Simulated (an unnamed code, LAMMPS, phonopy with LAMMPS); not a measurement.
**Na2ICl (R-3m): interatomic potentials against DFT phonons**

Aim: how well do published interatomic potentials give the phonons of Na2ICl (R-3m)?

Method: DFT PBE, scalar-relativistic, plane waves, PAW (first level), in the unnamed code.

Most raw output is cut from this account.

The structure was built from a prototype and need not be the compound's stable phase.

**1. Starting point**

Symmetry: R-3m, No. 166, trigonal system. Conventional cell: a = 4.297 Å, b = 4.297 Å, c = 21.049 Å, α = 90.00°, β = 90.00°, γ = 120.00°. Nearest to Na lie 3 Cl at 3.04 Å and 3 I at 3.04 Å. Nearest to Cl lie 6 Na at 3.04 Å. Nearest to I lie 6 Na at 3.04 Å. Farther neighbours and most contacts between anions are not listed.

**2. A probe with smearing**

A cheap run with smearing and empty bands tells whether the crystal has a gap, which sets the smearing width and the k meshes later on.

Input file input.yaml:

```yaml
crystal:
  lattice:
    - [2.14830423, 1.24032403, 7.01633224]
    - [-2.14830423, 1.24032403, 7.01633224]
    - [0.0, -2.48064805, 7.01633224]
  atoms:
    - { symbol: Na, position: [0.75, 0.75, 0.75] }
    - { symbol: Na, position: [0.25, 0.25, 0.25] }
    - { symbol: Cl, position: [0.0, 0.0, 0.0] }
    - { symbol: I, position: [0.5, 0.5, 0.5] }
kpoints:
  mp_grid: { grid: [6, 6, 6] }
hamiltonian:
  xc: pbe
scf:
  occupations: { method: gaussian, width: 0.1 }
output:
  forces: true
  stress: true
  eigenvalues: true
```

The run is started by

```
dft run input.yaml --threads 2 --pin off --max-ram 5120MiB --backend cpu --events-out ev --progress --plain --runs-dir out
```

Run time: 5.3 s. Hardware: 2 threads of Arm Neoverse N1, shared host; peak memory 0.39 GiB; 10 s of CPU time.

Worked out from the results:

```yaml
pressure: 1.130 GPa
gap_on_the_k_mesh: 3.951 eV
volume_per_atom: 28.04 Å³
```

A gap of 4.0 eV opens on this mesh, so the crystal is taken as an insulator; the start stands at 1.1 GPa.

**3. Rough relaxation**

The start is far from rest, so a first relaxation with loose thresholds takes it most of the way.

Edit input.yaml of step 2 so:

```diff
@@ -20 +20,6 @@
   eigenvalues: true
+relax:
+  adjacent_minimum: "off"
+  f_tol: 0.05
+  max_steps: 80
+  cell: { stress_tol: 0.5 }
```

Run time: 16 s. Hardware: 2 threads; peak memory 0.41 GiB.

Relaxation path:

| step | energy less that of the first step (eV) | largest force component (eV/Å) | pressure (GPa) | volume (Å³) |
| --- | --- | --- | --- | --- |
| 1 | 0.0000 | 0.6543 | 1.13 | 112.17 |
| 2 | -0.1430 | 0.0420 | -0.08 | 115.72 |
| 3* | -0.1431 | 0.0421 | -0.08 | 115.72 |

Relaxation steps marked * repeat the geometry before them on a plane-wave basis chosen anew for their cell, so energy and pressure can jump there.

The run keeps the 12 symmetry operations that it works with, so distortions that break them were not tested.

| conventional cell, symmetrised | before | after | change |
| --- | --- | --- | --- |
| a (Å) | 4.297 | 4.351 | +1.3 % |
| b (Å) | 4.297 | 4.351 | +1.3 % |
| c (Å) | 21.049 | 21.176 | +0.6 % |
| volume (Å³/atom) | 28.04 | 28.93 | +3.2 % |

The atoms that moved most (Å, as changes of fractional coordinates times the final cell):

| atom | dx | dy | dz | length |
| --- | --- | --- | --- | --- |
| Na1 | 0.000 | 0.000 | -0.196 | 0.196 |
| Na2 | 0.000 | 0.000 | 0.196 | 0.196 |

Final coordinates:

```xyz
4
Lattice="2.1754 1.2560 7.0587 -2.1754 1.2560 7.0587 0.0000 -2.5120 7.0587" Properties=species:S:1:pos:R:3 pbc="T T T"
Na    0.0000    0.0000   15.6860
Na    0.0000    0.0000    5.4902
Cl    0.0000    0.0000    0.0000
I     0.0000    0.0000   10.5881
```

Numbers from this step:

| Item | Value |
| --- | --- |
| pressure | -0.07982 GPa |
| gap on the k-mesh | 3.212 eV |
| volume per atom | 28.93 Å³ |

**4. Relaxation**

Harmonic phonons need atoms free of forces, and the cell at zero pressure is wanted, so the reference level first brings cell and atoms to rest.

Input file input.yaml:

```yaml
crystal:
  lattice:
    - [2.1754451476, 1.2559938432, 7.0587491593]
    - [-2.1754451476, 1.2559938432, 7.0587491593]
    - [0.0, -2.5119876814, 7.0587491602]
  atoms:
    - { symbol: Na, position: [0.7407359005, 0.7407359005, 0.7407359005] }
    - { symbol: Na, position: [0.2592640995, 0.2592640995, 0.2592640995] }
    - { symbol: Cl, position: [0.0, 0.0, 0.0] }
    - { symbol: I, position: [0.5, 0.5, 0.5] }
kpoints:
  mp_grid: { grid: [6, 6, 6] }
hamiltonian:
  xc: pbe
scf:
  occupations: { method: gaussian, width: 0.02 }
output:
  forces: true
  stress: true
  eigenvalues: true
  write_density: true
  write_potential: true
  elf: true
  volumetric_format: npy
relax:
  adjacent_minimum: "off"
  f_tol: 0.005
  max_steps: 80
  cell: { stress_tol: 0.05 }
```

It took 22 s on 2 threads; peak memory 0.43 GiB.

The steps of the relaxation:

| step | energy less that of the first step (eV) | largest force component (eV/Å) | pressure (GPa) | volume (Å³) |
| --- | --- | --- | --- | --- |
| 1 | 0.0000 | 0.0421 | -0.08 | 115.72 |
| 2 | -0.0010 | 0.0096 | -0.06 | 115.46 |
| 3 | -0.0012 | 0.0032 | -0.01 | 115.15 |
| 4* | -0.0012 | 0.0032 | -0.01 | 115.15 |

Relaxation steps marked * repeat the geometry before them on a plane-wave basis chosen anew for their cell, so energy and pressure can jump there.

The run keeps the 12 symmetry operations that it works with, so distortions that break them were not tested.

| conventional cell, symmetrised | before | after | change |
| --- | --- | --- | --- |
| a (Å) | 4.351 | 4.333 | -0.4 % |
| b (Å) | 4.351 | 4.333 | -0.4 % |
| c (Å) | 21.176 | 21.250 | +0.3 % |
| volume (Å³/atom) | 28.93 | 28.79 | -0.5 % |

The atoms that moved most (Å, as changes of fractional coordinates times the final cell):

| atom | dx | dy | dz | length |
| --- | --- | --- | --- | --- |
| Na2 | 0.000 | 0.000 | 0.017 | 0.017 |
| Na1 | 0.000 | 0.000 | -0.017 | 0.017 |

The relaxed structure:

```cif
data_structure
_symmetry_space_group_name_H-M 'P 1'
_symmetry_Int_Tables_number 1
_cell_length_a 7.5119
_cell_length_b 7.5119
_cell_length_c 7.5119
_cell_angle_alpha 33.522
_cell_angle_beta 33.522
_cell_angle_gamma 33.522
_cell_volume 115.15
loop_
_atom_site_label
_atom_site_type_symbol
_atom_site_fract_x
_atom_site_fract_y
_atom_site_fract_z
_atom_site_occupancy
Na1 Na 0.73996 0.73996 0.73996 1
Na2 Na 0.26004 0.26004 0.26004 1
Cl3 Cl 0.00000 0.00000 0.00000 1
I4 I 0.50000 0.50000 0.50000 1
```

Numbers from this step:

```
pressure          : -0.01143 GPa
gap on the k-mesh : 3.134 eV
volume per atom   : 28.79 Å³
```

**5. Tight relaxation**

Linear response wants forces and stress near zero, so the relaxation is tightened. Mesh or smearing change with it, which can move the cell a little.

Input file input.yaml:

```yaml
crystal:
  lattice:
    - [2.166309204, 1.2507192037, 7.0832205099]
    - [-2.166309204, 1.2507192037, 7.0832205099]
    - [0.0, -2.5014384024, 7.0832205108]
  atoms:
    - { symbol: Na, position: [0.7399553178, 0.7399553178, 0.7399553178] }
    - { symbol: Na, position: [0.2600446822, 0.2600446822, 0.2600446822] }
    - { symbol: Cl, position: [0.0, 0.0, 0.0] }
    - { symbol: I, position: [0.5, 0.5, 0.5] }
kpoints:
  mp_grid: { grid: [6, 6, 6] }
hamiltonian:
  xc: pbe
scf:
  occupations: { method: fixed }
output:
  forces: true
  stress: true
  eigenvalues: true
relax:
  adjacent_minimum: "off"
  f_tol: 0.001
  max_steps: 60
  cell: { stress_tol: 0.01 }
```

Wall time 15 s (2 threads); peak memory 0.42 GiB; 30 s of CPU time.

Little changed from the start: no atom moved by 0.005 Å and no cell edge by 0.1 %.

Worked out from the results:

```
pressure          : -0.003839 GPa
gap on the k-mesh : 3.136 eV
volume per atom   : 28.78 Å³
```

The pressure is down to 0.004 GPa, small enough for phonons.

**6. Reference phonons by linear response**

Linear response needs no supercell and no finite shift, so it serves as the reference. The response to a field is asked too, for the Born charges and infrared strengths. Its interpolated bands hold the LO-TO term, so only solved modes are compared with the displaced cells.

Input file input.yaml:

```yaml
crystal:
  lattice:
    - [2.1656067846, 1.2503136617, 7.0855397524]
    - [-2.1656067846, 1.2503136617, 7.0855397524]
    - [0.0, -2.5006273184, 7.0855397533]
  atoms:
    - { symbol: Na, position: [0.740005468, 0.740005468, 0.740005468] }
    - { symbol: Na, position: [0.259994532, 0.259994532, 0.259994532] }
    - { symbol: Cl, position: [0.0, 0.0, 0.0] }
    - { symbol: I, position: [0.5, 0.5, 0.5] }
kpoints:
  mp_grid: { grid: [6, 6, 6] }
hamiltonian:
  xc: pbe
scf:
  occupations: { method: fixed }
output:
  eigenvalues: true
phonons:
  method: dfpt
  qmesh: [2, 2, 2]
  temperatures: { t_max: 1000, t_step: 50 }
  qpath:
    path:
      - [[0.0, 0.0, 0.0], [0.5, 0.5, 0.5], [0.8125746, 0.1874254, 0.5]]
      - [[0.5, -0.1874254, 0.1874254], [0.5, 0.0, 0.0], [0.0, 0.0, 0.0], [0.3437127, -0.3437127, 0.0]]
      - [[0.6562873, 0.0, 0.3437127], [0.5, 0.0, 0.5], [0.0, 0.0, 0.0]]
    npoints: 12
```

Wall time 19 min (2 threads); peak memory 1.3 GiB; 38 min of CPU time.

Numbers from this step:

```yaml
sum_rule_residual_before_enforcement: 8.83e-5 eV/Å²
miss_of_the_charge_sum_rule: 5.24e-5 e
lowest_frequency_on_the_path: 0 cm⁻¹
share_of_modes_beyond_3i_cm_minus1_on_the_dense_interpolated_mesh: 0
mean_frequency: 103.3 cm⁻¹
debye_temperature_second_moment: 205 K
logarithmic_mean_frequency: 94.5 cm⁻¹
highest_optical_zone_centre_mode_no_lo_to_term: 182.8 cm⁻¹
lowest_optical_zone_centre_mode: 69.49 cm⁻¹
mean_high_frequency_dielectric_constant: 2.968
largest_born_charge_in_size_third_of_the_trace: 1.227 e
highest_mode_moved_by_the_lo_to_term: 204.1 cm⁻¹
lowest_mode_on_the_q_mesh_acoustic_ones_at_the_zone_centre_apart: 34.65 cm⁻¹
zero_point_energy_per_atom: 19.21 meV
```

Frequencies (cm⁻¹) at each irreducible wavevector; negative means imaginary. Frequencies by wavevector:

| q (fractions) | star | mode 1 | mode 2 | mode 3 | mode 4 | mode 10 | mode 11 | mode 12 |
| --- | --- | --- | --- | --- | --- | --- | --- | --- |
| 0 0 0 | 1 | 0 | 0 | 0 | 69.49 | 115 | 128 | 182.8 |
| 0 0 -0.5 | 3 | 45.7 | 59.43 | 65.99 | 86.49 | 125.1 | 150.4 | 154.1 |
| 0 -0.5 -0.5 | 3 | 41.75 | 46.82 | 65.32 | 84.87 | 125.8 | 137 | 182.2 |
| -0.5 -0.5 -0.5 | 1 | 34.65 | 34.65 | 56.59 | 57.57 | 112.9 | 184.8 | 204.2 |

No LO-TO term; unit eigenvectors of the mass-weighted matrix. Modes at Γ, with each element's share of the kinetic energy:

| mode | frequency (cm⁻¹) | Na % | Cl % | I % |
| --- | --- | --- | --- | --- |
| 1 | 0.0 | 22 | 17 | 61 |
| 2 | 0.0 | 22 | 17 | 61 |
| 3 | 0.0 | 22 | 17 | 61 |
| 4 | 69.5 | 6 | 61 | 32 |
| 5 | 69.5 | 6 | 61 | 32 |
| 6 | 108.6 | 100 | 0 | 0 |
| 7 | 108.6 | 100 | 0 | 0 |
| 8 | 110.3 | 48 | 14 | 38 |
| 9 | 115.0 | 71 | 22 | 7 |
| 10 | 115.0 | 71 | 22 | 7 |
| 11 | 128.0 | 30 | 69 | 1 |
| 12 | 182.7 | 100 | 0 | 0 |

Displacements in mode 4 (69.5 cm⁻¹), the largest set to 1:
```
Na1  0.11  0.28  0.00
Na2  0.11  0.28  0.00
Cl3  0.39  1.00  0.00
I4  -0.15 -0.38  0.00
```

Displacements in mode 6 (108.6 cm⁻¹), the largest set to 1:
```
Na1 -0.03 -1.00  0.00
Na2  0.03  1.00  0.00
Cl3  0.00  0.00  0.00
I4   0.00  0.00  0.00
```

Transverse modes. Infrared lines, with heights relative to the strongest:

| position (cm⁻¹) | label | IR intensity ((D/Å)²/amu), degenerate modes summed, relative |
| --- | --- | --- |
| 70 | Eu | 0.1 |
| 109 | Eg | 0.0 |
| 110 | A2u | 15 |
| 115 | Eu | 100 |
| 128 | A2u | 39 |
| 183 | A1g | 0.0 |

The lowest mode on the 2×2×2 mesh, acoustic ones at Γ apart, lies at 35 cm⁻¹.

**7. The level's own cell, LAMMPS embedded-ion method (alkali halides)**

A level has its own equilibrium cell, which is sought here. A fitted potential has no electrons, so forces cost next to nothing and the supercell can be larger; its curvature is only as good as its fit.

This step: embedded-ion method (alkali halides) interatomic potential (LAMMPS 22 Jul 2025).

Input file relax.py:

```python
import os
import numpy as np
from ase.io import read, write
from ase.calculators.lammpslib import LAMMPSlib
from ase.constraints import FixSymmetry
from ase.optimize import BFGS
from ase.filters import FrechetCellFilter

def calculator(label):
    return LAMMPSlib(lmpcmds=['pair_style eim', 'pair_coeff * * Na Cl Id ffield.eim Na Cl Id'],
                     atom_types={'Na': 1, 'Cl': 2, 'I': 3}, lammps_header=['units metal', 'atom_style charge', 'atom_modify map array sort 0 0'], log_file=label + '.lammps', keep_alive=True)

atoms = read('POSCAR')
atoms.set_constraint(FixSymmetry(atoms, symprec=1e-3))
atoms.calc = calculator('relax')
opt = BFGS(FrechetCellFilter(atoms), trajectory='relax.traj')
if not opt.run(fmax=0.002, steps=80):
    raise RuntimeError('relaxation not converged')
print('cell', atoms.cell.cellpar().round(4), 'volume per atom', round(atoms.get_volume() / len(atoms), 4))
```

Input file POSCAR:

```
Na Cl I 
 1.0000000000000000
     2.1656067845699019    1.2503136617136945    7.0855397524426937
    -2.1656067845699019    1.2503136617136945    7.0855397524426937
    -0.0000000000000000   -2.5006273183772434    7.0855397533338422
 Na  Cl  I  
   2   1   1
Direct
  0.7400054679830320  0.7400054679830320  0.7400054679830324
  0.2599945320169679  0.2599945320169679  0.2599945320169680
 -0.0000000000000000 -0.0000000000000000  0.0000000000000000
  0.4999999999999999  0.5000000000000000  0.5000000000000000
```

The run is started by

```
python relax.py
```

Relaxation path:

| step | energy less that of the first step (eV) | largest force (eV/Å) | volume (Å³) |
| --- | --- | --- | --- |
| 1 | 0.0000 | 0.2352 | 115.11 |
| 2 | -0.0077 | 0.2224 | 114.66 |
| 3 | -0.0374 | 0.0865 | 110.96 |
| 4 | -0.0383 | 0.0873 | 111.24 |
| 5 | -0.0404 | 0.0636 | 111.76 |
| 6 | -0.0418 | 0.0223 | 111.96 |
| 7 | -0.0422 | 0.0056 | 111.85 |
| 8 | -0.0423 | 0.0105 | 111.76 |
| 9 | -0.0423 | 0.0098 | 111.72 |
| 10 | -0.0423 | 0.0073 | 111.69 |
| 11 | -0.0423 | 0.0034 | 111.67 |
| 12 | -0.0423 | 0.0003 | 111.69 |
| 13 | -0.0423 | 0.0003 | 111.71 |

| conventional cell, symmetrised | before | after | change |
| --- | --- | --- | --- |
| a (Å) | 4.331 | 4.317 | -0.3 % |
| b (Å) | 4.331 | 4.317 | -0.3 % |
| c (Å) | 21.257 | 20.764 | -2.3 % |
| volume (Å³/atom) | 28.78 | 27.93 | -3.0 % |

The atoms that moved most (Å, as changes of fractional coordinates times the final cell):

| atom | dx | dy | dz | length |
| --- | --- | --- | --- | --- |
| Na1 | 0.000 | 0.000 | -0.050 | 0.050 |
| Na2 | 0.000 | 0.000 | 0.050 | 0.050 |

The relaxed structure:

```xyz
4
Lattice="2.1585 1.2462 6.9214 -2.1585 1.2462 6.9214 0.0000 -2.4925 6.9214" Properties=species:S:1:pos:R:3 pbc="T T T"
Na    0.0000    0.0000   15.3160
Na    0.0000    0.0000    5.4481
Cl    0.0000    0.0000    0.0000
I     0.0000    0.0000   10.3821
```

Numbers from this step:

```
volume per atom : 27.93 Å³
```

Its volume is 3.0 % below that of the first level.

**8. Displaced cells, LAMMPS embedded-ion method (alkali halides) (own cell)**

Moving one atom of a 3×3×3 supercell by 0.02 Å and reading all forces gives a row of force constants; symmetry keeps the number of cells small.

Input file forces.py:

```python
import os
import numpy as np
from ase.io import read, write
from ase.calculators.lammpslib import LAMMPSlib
from glob import glob

def calculator(label):
    return LAMMPSlib(lmpcmds=['pair_style eim', 'pair_coeff * * Na Cl Id ffield.eim Na Cl Id'],
                     atom_types={'Na': 1, 'Cl': 2, 'I': 3}, lammps_header=['units metal', 'atom_style charge', 'atom_modify map array sort 0 0'], log_file=label + '.lammps', keep_alive=True)

forces = []
for name in sorted(glob('POSCAR-*')):
    atoms = read(name, format='vasp')
    atoms.calc = calculator(name.replace('POSCAR', 'disp'))
    forces.append(atoms.get_forces())
    print(name, 'energy', round(atoms.get_potential_energy(), 6), 'eV  largest force', round(float(abs(forces[-1]).max()), 5), 'eV/A', flush=True)
np.save('forces.npy', np.array(forces))
```

Input file POSCAR:

```
Na Cl I 
 1.0000000000000000
     2.1585265882541260    1.2462259067814851    6.9213787999999994
    -2.1585265882541269    1.2462259067814863    6.9213787999999994
     0.0000000000000000   -2.4924518135629672    6.9213787999999985
 Na  Cl  I  
   2   1   1
Direct
  0.7376175999999999  0.7376176000000001  0.7376176000000000
  0.2623824000000000  0.2623824000000000  0.2623824000000000
  0.0000000000000000 -0.0000000000000000 -0.0000000000000000
  0.4999999999999999  0.5000000000000002  0.4999999999999999
```

Input file displace.py:

```python
import phonopy
from phonopy.interface.calculator import read_crystal_structure, write_supercells_with_displacements

cell, info = read_crystal_structure('POSCAR', interface_mode='vasp')
ph = phonopy.Phonopy(cell, supercell_matrix=[3, 3, 3], primitive_matrix='P')
ph.generate_displacements(distance=0.02)
write_supercells_with_displacements('vasp', ph.supercell, ph.supercells_with_displacements)
ph.save('phonopy_disp.yaml')
print(len(ph.supercells_with_displacements), 'displaced supercells of', len(ph.supercell), 'atoms')
```

The run is started by

```
python displace.py
python forces.py
```

The largest force components lie between 0.081 and 0.16 eV/Å.

[end of part 1 of 3]

[Host names and launcher messages were left out of these logs when they were recorded.]

[Logs are printed without paths, hosts, clocks, repeated set-up lines and the standing remarks that a program may print on its own settings, such as how far it seeks lower states.]

[Hosts, paths, dates, database ids (printed as entryN), source tags and the programs' standing remarks are cut or masked in the printed files.]
